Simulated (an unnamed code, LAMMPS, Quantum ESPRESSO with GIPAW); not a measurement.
# P6B6O24: from melt to NMR spectrum, part 2 of 3

LAMMPS, the unnamed code and Quantum ESPRESSO with GIPAW; PBE.

So far: A classical quench; DFT relaxation.

### 3. Field gradients

Nuclei with spin above ½ feel the field gradient, which sets the width and offset of their lines. It is a ground-state property, so one SCF run gives it.

This step: DFT, PBE, plane waves, PAW, scalar-relativistic, field gradients; PAW set soft_1, on the relaxed atoms.

Contents of input.yaml:

```yaml
crystal:
  lattice:
    - [8.05979275, -0.1611902, 0.26491209]
    - [-0.1611902, 7.64662449, -0.17352244]
    - [0.26491209, -0.17352244, 6.92583531]
  atoms:
    - { symbol: P, position: [0.64231265, 0.75850291, 0.89289999] }
    - { symbol: P, position: [0.10110183, 0.90655227, 0.18785401] }
[... 28 atom lines left out ...]
    - { symbol: O, position: [0.2608023, 0.26195524, 0.30025671] }
    - { symbol: O, position: [0.48483468, 0.78355248, 0.39802341] }
    - { symbol: O, position: [0.742143, 0.63802139, 0.41521742] }
    - { symbol: O, position: [0.81201806, 0.20884566, 0.93010916] }
    - { symbol: O, position: [0.14314494, 0.50558193, 0.8474994] }
    - { symbol: O, position: [0.54429402, 0.09718331, 0.34202512] }
  symmetry: { detect: false }
kpoints:
  mp_grid: { grid: [2, 2, 2] }
scf:
  occupations: { method: fixed }
hamiltonian:
  xc: pbe
  pseudopotentials: { kind: paw, frozen_core: stored, paw: { folder: soft_1 } }
output:
  forces: true
  stress: true
  efg: { quadrupole_moments_barn: { B: 0.04059, O: -0.02558 } }
  write_density: true
  write_potential: true
  elf: true
  volumetric_format: npy
```

The run is started by

```console
dft run input.yaml --threads 4 --pin off --max-ram 14336MiB --backend cpu --events-out ev --progress --plain --runs-dir out
```

What it wrote:

```text
[... set-up, SCF cycles and energies left out ...]
--- PAW observables at the nuclei: V_zz in 10²¹ V/m², potentials from the cell's mean, atoms counted from 1 ---
  atom   1  P  V_zz =    -5.846010   η = 0.3762   by run symmetry: not_imposed
            electrostatic potential = -1487.160698 V   contact ρ = none
  atom   2  P  V_zz =    -3.483530   η = 0.6267   by run symmetry: not_imposed
            electrostatic potential = -1484.822207 V   contact ρ = none
  atom   3  P  V_zz =    +5.280952   η = 0.5674   by run symmetry: not_imposed
            electrostatic potential = -1484.849645 V   contact ρ = none
  atom   4  P  V_zz =    +1.547313   η = 0.8252   by run symmetry: not_imposed
            electrostatic potential = -1485.516812 V   contact ρ = none
  atom   5  P  V_zz =    -7.227197   η = 0.7810   by run symmetry: not_imposed
            electrostatic potential = -1486.679429 V   contact ρ = none
  atom   6  P  V_zz =    +4.683138   η = 0.9768   by run symmetry: not_imposed
            electrostatic potential = -1485.215438 V   contact ρ = none
  atom   7  B  V_zz =    +0.935812   η = 0.9139   by run symmetry: not_imposed   C_q = +0.9185 MHz
            electrostatic potential = -318.162263 V   contact ρ = none
  atom   8  B  V_zz =    -0.787043   η = 0.1361   by run symmetry: not_imposed   C_q = -0.7725 MHz
            electrostatic potential = -317.048176 V   contact ρ = none
  atom   9  B  V_zz =    +2.005210   η = 0.7328   by run symmetry: not_imposed   C_q = +1.9680 MHz
            electrostatic potential = -318.073665 V   contact ρ = none
  atom  10  B  V_zz =    +2.435024   η = 0.4579   by run symmetry: not_imposed   C_q = +2.3899 MHz
            electrostatic potential = -318.700482 V   contact ρ = none
  atom  11  B  V_zz =    +0.722507   η = 0.8304   by run symmetry: not_imposed   C_q = +0.7091 MHz
            electrostatic potential = -317.761220 V   contact ρ = none
  atom  12  B  V_zz =    -1.454862   η = 0.2940   by run symmetry: not_imposed   C_q = -1.4279 MHz
            electrostatic potential = -317.972281 V   contact ρ = none
  atom  13  O  V_zz =   +15.066108   η = 0.0394   by run symmetry: not_imposed   C_q = -9.3187 MHz
            electrostatic potential = -618.431463 V   contact ρ = none
  atom  14  O  V_zz =   +15.060815   η = 0.4911   by run symmetry: not_imposed   C_q = -9.3154 MHz
            electrostatic potential = -616.536905 V   contact ρ = none
  atom  15  O  V_zz =    +7.861824   η = 0.0929   by run symmetry: not_imposed   C_q = -4.8627 MHz
            electrostatic potential = -620.507193 V   contact ρ = none
  atom  16  O  V_zz =   +12.765977   η = 0.2517   by run symmetry: not_imposed   C_q = -7.8960 MHz
            electrostatic potential = -617.925919 V   contact ρ = none
  atom  17  O  V_zz =   +15.310125   η = 0.2007   by run symmetry: not_imposed   C_q = -9.4696 MHz
            electrostatic potential = -617.069288 V   contact ρ = none
  atom  18  O  V_zz =   +13.553036   η = 0.2225   by run symmetry: not_imposed   C_q = -8.3828 MHz
            electrostatic potential = -617.843646 V   contact ρ = none
  atom  19  O  V_zz =   +13.241140   η = 0.5141   by run symmetry: not_imposed   C_q = -8.1899 MHz
            electrostatic potential = -617.675757 V   contact ρ = none
  atom  20  O  V_zz =   +12.684383   η = 0.6056   by run symmetry: not_imposed   C_q = -7.8456 MHz
            electrostatic potential = -618.124024 V   contact ρ = none
  atom  21  O  V_zz =   +14.444526   η = 0.0968   by run symmetry: not_imposed   C_q = -8.9343 MHz
            electrostatic potential = -618.674230 V   contact ρ = none
  atom  22  O  V_zz =   +16.913641   η = 0.2403   by run symmetry: not_imposed   C_q = -10.4615 MHz
            electrostatic potential = -616.330568 V   contact ρ = none
  atom  23  O  V_zz =   +12.642816   η = 0.4522   by run symmetry: not_imposed   C_q = -7.8199 MHz
            electrostatic potential = -618.129931 V   contact ρ = none
  atom  24  O  V_zz =   +12.148502   η = 0.4743   by run symmetry: not_imposed   C_q = -7.5141 MHz
            electrostatic potential = -619.296644 V   contact ρ = none
  atom  25  O  V_zz =   +12.615570   η = 0.5263   by run symmetry: not_imposed   C_q = -7.8030 MHz
[...]
atom  26  O  V_zz =   +14.731100   η = 0.1878   by run symmetry: not_imposed   C_q = -9.1115 MHz
[...]
atom  27  O  V_zz =   +15.219694   η = 0.2953   by run symmetry: not_imposed   C_q = -9.4137 MHz
[...]
atom  28  O  V_zz =   +11.165661   η = 0.7190   by run symmetry: not_imposed   C_q = -6.9062 MHz
[...]
atom  29  O  V_zz =   +12.035707   η = 0.3514   by run symmetry: not_imposed   C_q = -7.4443 MHz
            electrostatic potential = -617.513914 V   contact ρ = none
  atom  30  O  V_zz =   +14.648536   η = 0.2411   by run symmetry: not_imposed   C_q = -9.0604 MHz
            electrostatic potential = -617.284959 V   contact ρ = none
  atom  31  O  V_zz =    +8.076813   η = 0.1232   by run symmetry: not_imposed   C_q = -4.9957 MHz
            electrostatic potential = -619.764624 V   contact ρ = none
  atom  32  O  V_zz =   +13.831361   η = 0.1504   by run symmetry: not_imposed   C_q = -8.5550 MHz
            electrostatic potential = -617.827914 V   contact ρ = none
  atom  33  O  V_zz =   +11.613084   η = 0.6494   by run symmetry: not_imposed   C_q = -7.1829 MHz
            electrostatic potential = -618.523811 V   contact ρ = none
  atom  34  O  V_zz =   +12.610818   η = 0.3759   by run symmetry: not_imposed   C_q = -7.8001 MHz
            electrostatic potential = -617.894214 V   contact ρ = none
  atom  35  O  V_zz =   +13.373346   η = 0.3635   by run symmetry: not_imposed   C_q = -8.2717 MHz
            electrostatic potential = -617.549314 V   contact ρ = none
  atom  36  O  V_zz =   +13.467735   η = 0.1829   by run symmetry: not_imposed   C_q = -8.3301 MHz
            electrostatic potential = -617.015498 V   contact ρ = none
--- Band table (eV; the first three rows and the last of 8) ---
[...]
```

Run time: 15 s. Hardware: 4 threads of Arm Neoverse V1, shared host; peak memory 1.4 GiB; 59 s of CPU time.

The largest coupling is 10.5 MHz, on O22 (bridging P-O-P).

ELF in the bc plane at fractional x = 0.100, with atoms of P and B and O within 0.2 Å of it. It is the smooth field of the valence electrons, not physical close to the nuclei.

Ten even steps from '_' (0.00) to '@' (0.86), each cell a mean:
```
**%%##==..______..==##@@**::==####++..__::
......________..++%%@@@@%%::__....________
______________--%%@@%%%%%%==__..----::____
::++++==::____--%%@@%%@@%%==::**%%@@##..__
++##%%##++____..++##%%%%**--**%%%%@@%%--..
##%%%%%%**..____..--==--__..%%%%==**@@++--
**######++..______..::____..%%@@##%%@@==..
--++====::________..----..::**%%%%%%**..__
::::....__________..::------------------::
--..________________..........____::**%%**
==..____________________________::**%%%%%%
++..____..::::__________________==%%%%%%%%
++..____..::::__________________--##@@@@%%
--..______..____________________::++******
====--..________::::......__..--====..__..
%%%%%%++..____--++==--::::::++##%%##..__--
@@@@@@%%--__..==****++::::++%%%%@@@@++..**
%%@@@@@@==__..==++++==__..##@@%%%%@@**--**
%%@@@@%%--____..::::--::..++%%@@@@%%==..==
```
Columns run along b (7.7 Å), rows up along c (6.9 Å). Atoms in or near the plane, at fractional coordinates: P at (0.91, 0.19), P at (0.59, 0.66), B at (0.55, 0.05), B at (0.95, 0.59), O at (0.79, 0.69).

Electrostatic potential energy in the bc plane at fractional x = 0.100, with atoms of P and B and O within 0.2 Å of it. With pseudopotentials it is smooth inside the atoms' cores, unlike the true potential.

Ten even steps from '0' (-46 eV) to '9' (10 eV), each cell a mean:
```
999999999865688999999
999999999733789999999
999999999522689999999
999999999633678878999
999999999863236423799
789999999850003201476
479999999840003312421
279999999862015767511
489999999986567898621
799999999998888999866
899999999999999998757
999999999999999998547
899999999999999998657
789999999999999986213
589999999999999873000
478999999887788862000
434899999863366433102
534799998730145225556
867999999841157458888
```
Columns run along b (7.7 Å; values clipped at the 3rd and 97th percentile), rows up along c (6.9 Å). Atoms in or near the plane, at fractional coordinates: P at (0.91, 0.19), P at (0.59, 0.66), B at (0.55, 0.05), B at (0.95, 0.59), O at (0.79, 0.69).

### 4. The SCF step for GIPAW

The magnetic response is built on the occupied wave functions of its own program, converged tightly since errors pass straight into the currents. One k-point at (¼, ¼, ¼) stands for the zone, which converges faster than Γ at the same cost.

A patched development version of Quantum ESPRESSO. The PAW files were made with ld1.x from the pslibrary 1.0.0 recipes, with GIPAW reconstruction switched on.

Contents of scf.in:

```
&control
  calculation = 'scf'
  prefix = 'x'
  outdir = './tmp/'
  pseudo_dir = './'
/
&system
  ibrav = 0
  nat = 36
  ntyp = 3
  ecutwfc = 50
  ecutrho = 330
  nbnd = 96
  nosym = .true.
/
&electrons
  conv_thr = 1.0d-09
  mixing_beta = 0.7
  electron_maxstep = 100
/
ATOMIC_SPECIES
  P 30.974 P.pbe-n-kjpaw_psl.1.0.0-gipaw.UPF
  B 10.810 B.pbe-n-kjpaw_psl.1.0.0-gipaw.UPF
  O 15.999 O.pbe-n-kjpaw_psl.1.0.0-gipaw.UPF
CELL_PARAMETERS angstrom
  8.05979275 -0.16119020 0.26491209
  -0.16119020 7.64662449 -0.17352244
  0.26491209 -0.17352244 6.92583531
ATOMIC_POSITIONS crystal
  P 0.64231265 0.75850291 0.89289999
  P 0.10110183 0.90655227 0.18785401
  P 0.91343081 0.23032676 0.10655379
  P 0.11402436 0.58987796 0.65756049
  P 0.32313435 0.44433054 0.30711790
  P 0.40267370 0.95596519 0.38112673
  B 0.83255869 0.06452722 0.75791115
  B 0.11062764 0.55404281 0.05166192
  B 0.69549901 0.12968646 0.43297030
  B 0.79282520 0.58741242 0.58101238
  B 0.60499507 0.65385731 0.29687594
  B 0.09955880 0.95252346 0.59013739
  O 0.66848666 0.70964514 0.10668989
  O 0.29774210 0.93290235 0.18882889
  O 0.47229053 0.79772459 0.84926313
  O 0.25864019 0.56290323 0.15408502
  O 0.26600151 0.53894881 0.51838857
  O 0.10424482 0.78672830 0.69310537
  O 0.28151271 1.00699734 0.55161057
  O 0.71668359 0.59140067 0.76557622
  O 0.78549516 0.89946117 0.84938205
  O 0.04390997 0.07165908 0.08389617
  O 0.51353896 0.48052102 0.29281592
  O 0.00316044 0.07686520 0.68828676
  O 0.95533198 0.51372518 0.56479278
  O 0.82168104 0.20170639 0.30736868
  O 0.98988886 0.41602935 0.13160704
  O 0.71095578 0.10391475 0.61752851
  O 1.02727647 0.90115875 0.39513642
  O 0.04679914 0.74030336 0.07357881
  O 0.26080230 0.26195524 0.30025671
  O 0.48483468 0.78355248 0.39802341
  O 0.74214300 0.63802139 0.41521742
  O 0.81201806 0.20884566 0.93010916
  O 0.14314494 0.50558193 0.84749940
  O 0.54429402 0.09718331 0.34202512
K_POINTS crystal
  1
  0.25 0.25 0.25 1
```

The run is started by

```console
mpirun -np 4 pw.x -in scf.in > scf.out
```

What it wrote:

```text
bravais-lattice index     =            0
     lattice parameter (alat)  =      15.2421  a.u.
     unit-cell volume          =    2874.0903 (a.u.)^3
     number of atoms/cell      =           36
     number of atomic types    =            3
     number of electrons       =       192.00
     number of Kohn-Sham states=           96
     kinetic-energy cutoff     =      50.0000  Ry
     charge density cutoff     =     330.0000  Ry
     scf convergence threshold =      1.0E-09
     mixing beta               =       0.7000
     number of iterations used =            8  plain     mixing
     Exchange-correlation= SLA-PW-PBX-PBC
                           (   1   4   3   4   0   0   0)
[...]
P                 5.00    30.97400     P ( 1.00)
     B                 3.00    10.81000     B ( 1.00)
     O                 6.00    15.99900     O ( 1.00)

     No symmetry found
[...]
number of k points=     1
[...]
Dense  grid:   290813 G-vectors     FFT dimensions: (  90,  90,  75)

     Smooth grid:   137319 G-vectors     FFT dimensions: (  72,  72,  60)

     Check: negative core charge=   -0.000004

     Initial potential from superposition of free atoms

     starting charge     191.9973, renormalised to     192.0000
     Starting wfcs are  144 randomized atomic wfcs

     Self-consistent Calculation

     iteration #  1     ecut=    50.00 Ry     beta= 0.70
     Davidson diagonalization with overlap
     ethr =  1.00E-02,  avg # of iterations =  2.0

     negative rho (up, down):  2.334E-05 0.000E+00

     total energy              =   -1396.52371991 Ry
     estimated scf accuracy    <      10.30264119 Ry

     iteration #  2     ecut=    50.00 Ry     beta= 0.70
     Davidson diagonalization with overlap
     ethr =  5.37E-03,  avg # of iterations =  6.0

     negative rho (up, down):  5.164E-05 0.000E+00

     total energy              =   -1403.06530362 Ry
     estimated scf accuracy    <       3.82300363 Ry

     iteration #  3     ecut=    50.00 Ry     beta= 0.70
     Davidson diagonalization with overlap
     ethr =  1.99E-03,  avg # of iterations =  4.0

     negative rho (up, down):  1.694E-05 0.000E+00

     total energy              =   -1403.38421759 Ry
     estimated scf accuracy    <       1.23707509 Ry

     iteration #  4     ecut=    50.00 Ry     beta= 0.70
     Davidson diagonalization with overlap
     ethr =  6.44E-04,  avg # of iterations =  5.0

     negative rho (up, down):  7.210E-06 0.000E+00

     total energy              =   -1403.90834515 Ry
     estimated scf accuracy    <       0.15673738 Ry

     iteration #  5     ecut=    50.00 Ry     beta= 0.70
     Davidson diagonalization with overlap
     ethr =  8.16E-05,  avg # of iterations =  8.0

     negative rho (up, down):  6.671E-06 0.000E+00

     total energy              =   -1403.98788755 Ry
     estimated scf accuracy    <       0.14872951 Ry

     iteration #  6     ecut=    50.00 Ry     beta= 0.70
     Davidson diagonalization with overlap
     ethr =  7.75E-05,  avg # of iterations =  6.0

     negative rho (up, down):  1.473E-05 0.000E+00

     total energy              =   -1404.01921145 Ry
     estimated scf accuracy    <       0.00802886 Ry

[...]
total energy              =   -1404.04153573 Ry
[...]
iteration # 35     ecut=    50.00 Ry     beta= 0.70
     Davidson diagonalization with overlap
     ethr =  3.72E-12,  avg # of iterations =  2.0

     negative rho (up, down):  6.137E-05 0.000E+00

     total energy              =   -1404.04153573 Ry
     estimated scf accuracy    <          2.9E-09 Ry

     iteration # 36     ecut=    50.00 Ry     beta= 0.70
     Davidson diagonalization with overlap
     ethr =  1.51E-12,  avg # of iterations =  8.0

     negative rho (up, down):  6.138E-05 0.000E+00

     total energy              =   -1404.04153573 Ry
     estimated scf accuracy    <          1.8E-09 Ry

     iteration # 37     ecut=    50.00 Ry     beta= 0.70
     Davidson diagonalization with overlap
     ethr =  9.42E-13,  avg # of iterations =  2.0

     negative rho (up, down):  6.138E-05 0.000E+00

     End of self-consistent calculation
     [one-electron energies left out]

!    total energy              =   -1404.04153573 Ry
     total all-electron energy =     -8017.783548 Ry
     estimated scf accuracy    <          6.9E-10 Ry

     The total energy is the sum of the following terms:
     one-electron contribution =    -576.69320044 Ry
     hartree contribution      =     390.25007727 Ry
     xc contribution           =    -226.20033974 Ry
     ewald contribution        =    -478.48833460 Ry
     one-center paw contrib.   =    -512.90973822 Ry

     convergence has been achieved in  37 iterations
[...]
JOB DONE.
```

[end of part 2 of 3]

[Banner, clock, file and message-heading lines were taken out of the pw.x and gipaw.x logs.]

[Logs are printed without paths, hosts, clocks, repeated set-up lines and the standing remarks that a program may print on its own settings, such as how far it seeks lower states.]

[Hosts, paths, dates, database ids (printed as entryN), source tags and the programs' standing remarks are cut or masked in the printed files.]

[Where a shifted k mesh is named, it is that of the shielding runs; field gradients and relaxations by the unnamed code can have run on the unshifted mesh.]

[This study's Quantum ESPRESSO runs used a patched development version (8.0dev).]
